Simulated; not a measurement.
# Co(0001) / 5 layers hBN / Co(0001): current against voltage, part 2 of 3

Aim: the current through Co(0001) / 5 layers hBN / Co(0001) against voltage, with the density solved under bias.

unnamed code; plane-wave DFT, PBE+D3(BJ), PAW files, collinear spin; relaxation of a short slab with its lowest layers held (the session's first sound run).

So far. Step 2 (Relaxing the junction's middle): The largest force component on a free atom ends at 0.010 eV/Å, under the tolerance of 0.03, after 10 steps.

### 3. Current against voltage

Bulk layers are now laid under and over the relaxed middle, so that the leads repeat exactly. The density is solved on a 9×9 mesh with one point along the slab's normal, since vacuum closes the cell; the transmission takes a finer 24×24 mesh, because tunnelling weighs small parts of the zone. The current is taken at 300 K, and the energy step of 0.036 eV resolves that Fermi function; the density is filled with the wider smearing of 0.1 eV, which the coarser mesh needs. The outer part of each lead acts as a reservoir.

This step: plane-wave DFT, PBE, PAW files, collinear spin; density and current solved under bias between two reservoirs (Landauer), middle relaxed in a short slab, bulk layers laid on.

System of this step: Co(0001) / 5 layers hBN / Co(0001). The cell holds 35 atoms: 25 Co, 5 N and 5 B. Cell: a = 2.505 Å, b = 2.505 Å, c = 77.875 Å, α = 90.0°, β = 90.0°, γ = 120.0°. It derives from BN and Co. Regions: left lead, 13 atoms (13 Co); barrier, 10 atoms (5 N and 5 B); right lead, 12 atoms (12 Co). Vacuum lies along c.

File input.yaml:

```yaml
crystal:
  lattice:
    - [2.5054, 0.0, 0.0]
    - [-1.2527, 2.1697400466, 0.0]
    - [0.0, 0.0, 77.8753828855]
  atoms:
    - { symbol: Co, position: [0.0, 0.0, 0.0898871985], spin: 2.0 }
    - { symbol: Co, position: [0.3333333333, 0.6666666667, 0.1161426071], spin: 2.0 }
    - { symbol: Co, position: [0.0, 0.0, 0.1423980158], spin: 2.0 }
    - { symbol: Co, position: [0.3333333333, 0.6666666667, 0.1686534244], spin: 2.0 }
    - { symbol: Co, position: [0.0, 0.0, 0.194908833], spin: 2.0 }
    - { symbol: Co, position: [0.3333333333, 0.6666666667, 0.2211642417], spin: 2.0 }
    - { symbol: Co, position: [0.0, 0.0, 0.2474196503], spin: 2.0 }
    - { symbol: Co, position: [0.3333333333, 0.6666666667, 0.2736750589], spin: 2.0 }
    - { symbol: Co, position: [0.0, 0.0, 0.2999304676], spin: 2.0 }
    - { symbol: Co, position: [0.3333333333, 0.6666666667, 0.3261858762], spin: 2.0 }
    - { symbol: Co, position: [0.0, 0.0, 0.3524412848], spin: 2.0 }
    - { symbol: Co, position: [0.3333333333, 0.6666666667, 0.3781303175], spin: 2.0 }
    - { symbol: Co, position: [0.0, 0.0, 0.4028491323], spin: 2.0 }
    - { symbol: "N", position: [0.0, 0.0, 0.4299700916] }
    - { symbol: B, position: [0.3333333333, 0.6666666667, 0.4283838135] }
    - { symbol: "N", position: [0.3333333333, 0.6666666667, 0.470495284] }
    - { symbol: B, position: [0.0, 0.0, 0.4704922522] }
    - { symbol: "N", position: [0.0, 0.0, 0.5128706678] }
    - { symbol: B, position: [0.3333333333, 0.6666666667, 0.5128697294] }
    - { symbol: "N", position: [0.3333333333, 0.6666666667, 0.5552171772] }
    - { symbol: B, position: [0.0, 0.0, 0.5552178498] }
    - { symbol: "N", position: [0.0, 0.0, 0.5957265438] }
    - { symbol: B, position: [0.3333333333, 0.6666666667, 0.5973163345] }
    - { symbol: Co, position: [0.0, 0.0, 0.6228648578], spin: 2.0 }
    - { symbol: Co, position: [0.3333333333, 0.6666666667, 0.6475587152], spin: 2.0 }
    - { symbol: Co, position: [0.0, 0.0, 0.6738141238], spin: 2.0 }
    - { symbol: Co, position: [0.3333333333, 0.6666666667, 0.7000695324], spin: 2.0 }
    - { symbol: Co, position: [0.0, 0.0, 0.7263249411], spin: 2.0 }
    - { symbol: Co, position: [0.3333333333, 0.6666666667, 0.7525803497], spin: 2.0 }
    - { symbol: Co, position: [0.0, 0.0, 0.7788357583], spin: 2.0 }
    - { symbol: Co, position: [0.3333333333, 0.6666666667, 0.805091167], spin: 2.0 }
    - { symbol: Co, position: [0.0, 0.0, 0.8313465756], spin: 2.0 }
    - { symbol: Co, position: [0.3333333333, 0.6666666667, 0.8576019842], spin: 2.0 }
    - { symbol: Co, position: [0.0, 0.0, 0.8838573929], spin: 2.0 }
    - { symbol: Co, position: [0.3333333333, 0.6666666667, 0.9101128015], spin: 2.0 }
magnetization:
  spin_polarized: true
kpoints:
  mp_grid: { grid: [9, 9, 1] }
hamiltonian:
  xc: pbe
scf:
  occupations: { method: fermi_dirac, width: 0.1 }
  max_iter: 80
output:
  current_voltage:
    leads: [[4, 6], [29, 31]]
    bias: [0.25, 0.5, 1.0]
    kmesh: [24, 24]
    de: 0.036
    electrode_ends: [12, 23]
  write_potential: true
  write_density: true
  volumetric_format: npy
  elf: true
```

Launch:

```console
> dft run input.yaml --threads 4 --pin off --max-ram 15360MiB --backend cpu --events-out ev --progress --plain --runs-dir out
```

Numbers of over 12 decimals in the logs are rounded to 6 here.

What it wrote:

```text
[...]
Crystal: 35 atoms, lattice volume = 423.336 Å³
Basis set: ecut = 420 eV, 8235 PW (Γ)
Bands: 309, of which v1, the nominal top of the filled ones, is band 233 counted from 1 (232 counted from 0)
Symmetry: 6 space group operations
[...]
k-points: 12 of 81 (time reversal used)
[...]
Starting moments: Σ|m| = 50 μB on 25 of 35 sites
[...]
SCF iter   1: F=—  HF=-130861.804987 eV  |F-HF|=—  |Δ(HF+E_count)|=         —  Δρ=7.00e-2 (↑5.43e-2 ↓7.00e-2)  dr2=7.67e1  dr2_m=1.14e0  M=43.925 μB ∫|m|=45.807 μB  β_m=0.30  ethr=3.10e-3  ⟨swp⟩=6.1  Hψ=28484  notcnv=0  defer=457
[...]
SCF iter  17: F=-130863.295150 eV  HF=-130863.295150 eV  |F-HF|=1.53e-8  |Δ(HF+E_count)|=   6.75e-9  Δρ=4.41e-7 (↑2.85e-7 ↓4.41e-7)  dr2=1.54e-8  dr2_m=3.42e-10  M=39.511 μB ∫|m|=43.995 μB  ethr=7.37e-12  ⟨swp⟩=10.5  Hψ=35570  notcnv=0
SCF 1 converged in 17 iterations: F = -130863.295150 eV  dr2 = 1.54e-8
[...]
bias +0 V, iteration  1: dr2 1.75e-1 eV, mean Fermi level 12.7967 eV
bias +0 V, iteration  2: dr2 6.71e-2 eV, mean Fermi level 12.7978 eV
bias +0 V, iteration  3: dr2 6.80e-3 eV, mean Fermi level 12.7965 eV
bias +0 V, iteration  4: dr2 2.60e-3 eV, mean Fermi level 12.8004 eV
bias +0 V, iteration  5: dr2 1.52e-3 eV, mean Fermi level 12.7973 eV
bias +0 V, iteration  6: dr2 2.83e-4 eV, mean Fermi level 12.7977 eV
bias +0 V, iteration  7: dr2 5.20e-5 eV, mean Fermi level 12.7976 eV
bias +0 V, iteration  8: dr2 1.17e-5 eV, mean Fermi level 12.7982 eV
bias +0 V, iteration  9: dr2 6.52e-6 eV, mean Fermi level 12.7983 eV
bias +0 V, iteration 10: dr2 5.97e-6 eV, mean Fermi level 12.7983 eV
bias +0 V, iteration 11: dr2 1.49e-6 eV, mean Fermi level 12.7983 eV
bias +0 V, iteration 12: dr2 3.95e-7 eV, mean Fermi level 12.7983 eV
bias +0 V, iteration 13: dr2 6.21e-8 eV, mean Fermi level 12.7983 eV
bias +0.25 V, iteration  1: dr2 4.27e2 eV, mean Fermi level 12.7920 eV
bias +0.25 V, iteration  2: dr2 1.49e2 eV, mean Fermi level 12.7958 eV
bias +0.25 V, iteration  3: dr2 5.07e0 eV, mean Fermi level 12.7940 eV
bias +0.25 V, iteration  4: dr2 2.56e-1 eV, mean Fermi level 12.7931 eV
bias +0.25 V, iteration  5: dr2 1.76e-1 eV, mean Fermi level 12.7981 eV
bias +0.25 V, iteration  6: dr2 4.98e-3 eV, mean Fermi level 12.7955 eV
bias +0.25 V, iteration  7: dr2 3.26e-4 eV, mean Fermi level 12.7955 eV
bias +0.25 V, iteration  8: dr2 1.86e-3 eV, mean Fermi level 12.7942 eV
bias +0.25 V, iteration  9: dr2 1.99e-3 eV, mean Fermi level 12.7957 eV
bias +0.25 V, iteration 10: dr2 9.31e-5 eV, mean Fermi level 12.7950 eV
bias +0.25 V, iteration 11: dr2 1.22e-4 eV, mean Fermi level 12.7951 eV
bias +0.25 V, iteration 12: dr2 8.30e-5 eV, mean Fermi level 12.7950 eV
bias +0.25 V, iteration 13: dr2 4.42e-6 eV, mean Fermi level 12.7950 eV
bias +0.25 V, iteration 14: dr2 3.12e-6 eV, mean Fermi level 12.7950 eV
bias +0.25 V, iteration 15: dr2 2.35e-6 eV, mean Fermi level 12.7950 eV
bias +0.25 V, iteration 16: dr2 1.17e-6 eV, mean Fermi level 12.7950 eV
bias +0.25 V, iteration 17: dr2 1.36e-7 eV, mean Fermi level 12.7950 eV
bias +0.25 V, iteration 18: dr2 9.12e-9 eV, mean Fermi level 12.7950 eV
bias +0.5 V, iteration  1: dr2 6.35e-6 eV, mean Fermi level 12.7917 eV
bias +0.5 V, iteration  2: dr2 5.06e-7 eV, mean Fermi level 12.7916 eV
bias +0.5 V, iteration  3: dr2 1.40e-6 eV, mean Fermi level 12.7916 eV
bias +0.5 V, iteration  4: dr2 1.14e-6 eV, mean Fermi level 12.7916 eV
bias +0.5 V, iteration  5: dr2 2.37e-7 eV, mean Fermi level 12.7916 eV
bias +0.5 V, iteration  6: dr2 7.08e-8 eV, mean Fermi level 12.7916 eV
bias +1 V, iteration  1: dr2 4.21e-5 eV, mean Fermi level 12.7849 eV
bias +1 V, iteration  2: dr2 7.16e-5 eV, mean Fermi level 12.7851 eV
bias +1 V, iteration  3: dr2 3.03e-5 eV, mean Fermi level 12.7852 eV
bias +1 V, iteration  4: dr2 7.80e-5 eV, mean Fermi level 12.7852 eV
bias +1 V, iteration  5: dr2 9.40e-6 eV, mean Fermi level 12.7854 eV
bias +1 V, iteration  6: dr2 4.07e-6 eV, mean Fermi level 12.7853 eV
bias +1 V, iteration  7: dr2 1.17e-7 eV, mean Fermi level 12.7853 eV
bias +1 V, iteration  8: dr2 1.86e-8 eV, mean Fermi level 12.7854 eV
transmission: 696 of 6954 steps passed
transmission: 1396 of 6954 steps passed
[...]
transmission: 6954 of 6954 steps passed
[...]
SCF converged after 17 iterations
Magnetization: 39.5106 μB (252.2553 up, 212.7447 down)
Absolute magnetization: 44.0103 μB (∫|ρ↑−ρ↓|, with the PAW one-centre terms)
[...]
Per-site moments (μB) at R_I (Å): [(1.771805, 1.033141), (1.690389, 1.033141), (1.651650, 1.033141), (1.660292, 1.033141), (1.656218, 1.033141), (1.654366, 1.033141), (1.657715, 1.033141), (1.661831, 1.033141), (1.655798, 1.033141), (1.665170, 1.033141), (1.644961, 1.018342), (1.634187, 0.993253), (1.566457, 0.871223), (0.00704846, 0.598850), (-0.00931975, 0.598850), (0.000442884, 0.596679), (-4.048077386109523e-5, 0 [...]
Free energy (F): -130863.295150 eV
[...]
Internal energy: -130862.477709 eV  (E = F + TS)
E sigma→0 (E₀):  -130862.886429 eV
Entropy (-TS):   -0.817440 eV (-23.355 meV/atom)
Fermi energy:    12.793874 eV
[...]
--- Band table (eV; the first three rows and the last of 24) ---
  k-point 0 ↑: bands = [... 229 lower, 11.2499, 11.3566, 11.3566, 11.3986, 11.4047, 11.4047, 11.5002, 11.5002, ... 72 higher]
  k-point 1 ↑: bands = [... 229 lower, 11.0518, 11.1425, 11.1662, 11.1691, 11.2065, 11.2715, 11.3117, 11.3185, ... 72 higher]
  k-point 2 ↑: bands = [... 229 lower, 11.1855, 11.1913, 11.2130, 11.2452, 11.2707, 11.3497, 11.3678, 11.3894, ... 72 higher]
  k-point 11 ↓: bands = [... 229 lower, 13.7258, 13.7354, 13.7384, 13.7514, 13.7537, 13.7551, 13.7764, 13.7818, ... 72 higher]
--- Current–voltage curve ---
  leads      : [4, 6] from 7.00 to 27.45 and [29, 31] from 50.43 to 70.88 Å, reservoirs outside 20.01 and 57.86
  electrodes : end at 31.37 and 48.51 Å
  density    : 338 bands, filled at a thermal energy of 1.000e-1 eV; current at 300 K
  bias (V)   current (A)   every other point   every other energy   edges, levels   drop (V)   electrons moved   misfit (meV)   iterations
        +0      0.0000e0            0.0000e0             0.0000e0        0.0000e0     +0.000            0.00e0           21.3   13
     +0.25    1.3760e-11          1.3891e-11           1.3766e-11      9.7959e-12     +0.250           1.04e-3           21.4   18
      +0.5    2.6755e-11          2.7124e-11           2.6759e-11      1.4079e-10     +0.499           2.07e-3           21.5   6
        +1    5.1573e-11          5.1066e-11           5.1451e-11       1.5234e-9     +0.998           4.15e-3           21.8   8
  At 0 V the conductance is 5.6264e-11 S, 1.0350e9 S/m².
```

It took 48 min on 4 threads of Arm Neoverse V1, shared host; peak memory 5.7 GiB; 3 h of CPU time.

This step gave:

```
free energy                               : -130863.2951 eV
energy at zero smearing                   : -130862.8864 eV
Fermi energy                              : 12.79 eV
magnetization                             : 39.51 μB
absolute magnetization                    : 44.01 μB
conductance at 0 V                        : 1.04e9 S/m²
conductance at 0 V per cell               : 7.26e-7 G₀
current at 0.25 V                         : 1.38e-11 A
voltage drop at 0.25 V                    : 0.2496 V
current at 0.5 V                          : 2.68e-11 A
voltage drop at 0.5 V                     : 0.4991 V
current at 1 V                            : 5.16e-11 A
voltage drop at 1 V                       : 0.9982 V
cell area                                 : 5.436 Å²
I/V at the lowest positive bias, per cell : 7.10e-7 G₀
```

Cell area 5.436 Å². Table of current through one cell by bias:

```tsv
bias (V)	I (pA)	current ampere up (pA)	current_ampere down (pA)
0.000	0	0	0
0.250	13.8	11.9	1.83
0.500	26.8	23.3	3.46
1.000	51.6	41.9	9.68
```

Curves for up to five of the biases; the window between the two Fermi levels is ±V/2. The transmission per spin, zone mean, spin up by energy, zero at the mean Fermi level; read off at these points:

```tsv
energy (eV)	0 V	0.25 V	0.5 V	1 V
-0.792	-	-	-	5.3e-7
-0.684	-	-	-	7.1e-7
-0.576	-	-	-	5.3e-7
-0.468	-	-	1.0e-6	8.2e-7
-0.324	-	1.2e-6	1.1e-6	1.0e-6
-0.216	1.2e-6	1.2e-6	1.1e-6	1.0e-6
-0.108	1.2e-6	1.2e-6	1.2e-6	1.1e-6
0.000	1.3e-6	1.2e-6	1.2e-6	1.1e-6
0.108	1.3e-6	1.2e-6	1.2e-6	1.1e-6
0.216	1.3e-6	1.3e-6	1.3e-6	1.2e-6
0.324	-	1.3e-6	1.3e-6	1.2e-6
0.468	-	-	1.3e-6	1.2e-6
0.576	-	-	-	1.2e-6
0.684	-	-	-	1.3e-6
0.792	-	-	-	1.2e-6
```

Curves for up to five of the biases; the window between the two Fermi levels is ±V/2. The transmission per spin, zone mean, spin down by energy, zero at the mean Fermi level; read off at these points:

```tsv
energy (eV)	0 V	0.25 V	0.5 V	1 V
-0.792	-	-	-	9.6e-8
-0.720	-	-	-	8.0e-8
-0.648	-	-	-	1.2e-7
-0.612	-	-	-	1.1e-7
-0.540	-	-	9.9e-8	1.2e-7
-0.468	-	-	1.1e-7	1.4e-7
-0.396	-	7.2e-8	1.1e-7	1.5e-7
-0.360	-	6.4e-8	1.3e-7	1.9e-7
-0.288	3.2e-7	1.2e-7	7.2e-8	2.7e-7
-0.216	3.5e-7	9.3e-8	6.7e-8	1.6e-7
-0.144	2.1e-7	1.4e-7	1.0e-7	1.4e-7
-0.108	2.0e-7	1.7e-7	8.5e-8	1.6e-7
-0.072	2.3e-7	1.9e-7	1.3e-7	2.7e-7
-0.036	1.9e-7	1.8e-7	1.4e-7	9.8e-8
0.000	1.7e-7	1.9e-7	1.9e-7	6.9e-8
0.036	1.9e-7	1.8e-7	2.4e-7	8.1e-8
0.108	2.3e-7	2.4e-7	2.3e-7	1.4e-7
0.144	3.1e-7	2.2e-7	2.4e-7	9.6e-8
0.216	3.1e-7	2.8e-7	2.8e-7	1.6e-7
0.288	4.3e-7	3.9e-7	3.3e-7	4.1e-7
0.360	-	4.5e-7	4.2e-7	4.1e-7
0.396	-	5.4e-7	5.0e-7	4.9e-7
0.468	-	-	3.2e-7	1.5e-6
0.540	-	-	6.1e-7	7.2e-7
0.612	-	-	-	9.4e-7
0.648	-	-	-	1.1e-6
0.720	-	-	-	1.3e-6
0.792	-	-	-	1.5e-6
```

Table of open channels of the leads at 0 V, zone mean by energy, zero at the Fermi level:

```tsv
energy (eV)	channels left up	channels_left down	channels right up	channels_right down
-0.288	0.531	1.23	0.531	1.23
-0.252	0.531	1.26	0.531	1.26
-0.216	0.573	1.27	0.531	1.27
-0.180	0.594	1.27	0.594	1.27
-0.144	0.562	1.29	0.562	1.29
-0.108	0.583	1.28	0.583	1.28
-0.072	0.583	1.23	0.583	1.23
-0.036	0.583	1.30	0.583	1.30
0.000	0.583	1.26	0.583	1.26
0.036	0.583	1.32	0.583	1.32
0.072	0.573	1.27	0.573	1.27
0.108	0.573	1.31	0.573	1.31
0.144	0.562	1.31	0.562	1.31
0.180	0.542	1.24	0.542	1.24
0.216	0.562	1.24	0.562	1.24
0.252	0.604	1.24	0.604	1.24
0.288	0.604	1.20	0.604	1.20
```

Hartree potential energy less that at 0 V, planar mean against z:

```tsv
z (Å)	0.25 V (eV)	0.5 V (eV)	1 V (eV)
0	-0.00316	-0.00593	-0.0152
2	0.0441	0.0888	0.176
4	0.0909	0.182	0.365
6	0.122	0.245	0.490
8	0.122	0.243	0.487
10	0.122	0.243	0.487
12	0.122	0.243	0.487
14	0.122	0.243	0.487
16	0.122	0.243	0.487
18	0.121	0.243	0.486
20	0.122	0.243	0.487
22	0.122	0.243	0.487
24	0.122	0.243	0.487
26	0.122	0.243	0.487
28	0.122	0.243	0.487
30	0.122	0.243	0.486
32	0.121	0.241	0.483
34	0.111	0.221	0.443
36	0.0619	0.124	0.249
38	0.0368	0.0737	0.149
40	-0.00379	-0.00746	-0.0140
42	-0.0471	-0.0940	-0.187
44	-0.0700	-0.140	-0.279
46	-0.118	-0.237	-0.473
48	-0.128	-0.255	-0.510
50	-0.128	-0.256	-0.512
52	-0.128	-0.257	-0.513
54	-0.128	-0.257	-0.513
56	-0.128	-0.256	-0.513
58	-0.128	-0.255	-0.511
60	-0.128	-0.255	-0.510
62	-0.128	-0.256	-0.512
64	-0.128	-0.257	-0.513
66	-0.128	-0.257	-0.513
68	-0.129	-0.257	-0.512
70	-0.128	-0.256	-0.510
72	-0.128	-0.256	-0.516
74	-0.0937	-0.187	-0.383
76	-0.0472	-0.0942	-0.194
```

Spin density in the ca plane at fractional y = 1.000, with atoms of Co and N and B within 0.2 Å of it.

Ten even steps from '0' (0.0 e/Å³) to '9' (4.9 e/Å³), each cell a mean:
```
00000551000000015300000000000000000000000000
00000110000000001000000000000000000000000000
00000000000000000000000000000000000000000000
00000000000000000000000000000000000000000000
00000000000000000000000000000000000000000000
00000000000000000000000000000000000000000000
00000330000000003200000000000000000000000000
00001881000000029610000000000000000000000000
```
Columns run along c (16.0 Å, from fractional 0.33 to 0.53 of the cell), rows up along a (2.5 Å). Atoms in or near the plane, at fractional coordinates: Co at (0.35, 0.00), Co at (0.40, 0.00), N at (0.43, 0.00), B at (0.47, 0.00), N at (0.51, 0.00).

ELF in the ca plane at fractional y = 1.000, with atoms of Co and N and B within 0.2 Å of it. It is the smooth field of the valence electrons, not physical close to the nuclei.

Ten even steps from '0' (0.02) to '9' (0.97), each cell a mean:
```
74477200221122003774572169722322322796223223
88876100356653002688762134312211221343122112
67763001467764101467642111122111122111221111
33331001467764100133322222221121122222221221
45542001467764100245532221122111122111221111
78875101367763101578852122212111121232121111
76676200333333003776672157522222322575122222
71277300210012004761372279822333312897223333
```
Columns run along c (16.0 Å, from fractional 0.51 to 0.71 of the cell), rows up along a (2.5 Å). Atoms in or near the plane, at fractional coordinates: N at (0.51, 0.00), B at (0.56, 0.00), N at (0.60, 0.00), Co at (0.62, 0.00), Co at (0.67, 0.00).

Electrostatic potential energy in the ca plane at fractional y = 1.000, with atoms of Co and N and B within 0.2 Å of it. With pseudopotentials it is smooth inside the atoms' cores, unlike the true potential.

Values in eV, 5 rows by 16 columns, each cell a mean:
```
-25   5  15 -12 -12  15  -2 -21  -9 -37   9  12  -9 -36  10  12
  4  12  16   8   8  16  11   4   8  -1   8   1   8  -1  10   0
  5  12  16  10  10  16  11   5  12  10   5  -5  12  11   8  -7
 -3  11  15   3   3  15   8  -2   2 -15   9   7   2 -15  10   6
-36   1  15 -19 -20  15  -8 -30 -13 -43   9  13 -13 -42  10  13
```
Columns run along c (16.0 Å, from fractional 0.51 to 0.71 of the cell; values clipped at the 3rd and 97th percentile), rows up along a (2.5 Å). Atoms in or near the plane, at fractional coordinates: N at (0.51, 0.00), B at (0.56, 0.00), N at (0.60, 0.00), Co at (0.62, 0.00), Co at (0.67, 0.00).

The biased cycles converged, and the potential of a lead differs from one period to the next by at most 22 meV, within some hundredths of an eV as wanted.

By hand: at 1 V the transmission averages 6.7e-7 per spin between −V/2 and V/2, so I ≈ G0 T V = 7.748×10⁻⁵ S × 6.7e-7 × 1 V = 5.2e-11 A, against 5.2e-11 A from the program's sum.

### 4. Differences of the sweep

This step: plane-wave DFT, PBE, PAW files, collinear spin; density and current solved under bias between two reservoirs (Landauer), differences of the sweep.

dI/dV by differences against bias:

```tsv
bias (V)	dI/dV by differences (G0 a cell)
0.125	7.1e-7
0.375	6.7e-7
0.750	6.4e-7
```

[end of part 2 of 3]

[Logs are printed without paths, hosts, clocks, repeated set-up lines and the standing remarks that a program may print on its own settings, such as how far it seeks lower states.]

[Hosts, paths, dates, database ids (printed as entryN), source tags and the programs' standing remarks are cut or masked in the printed files.]
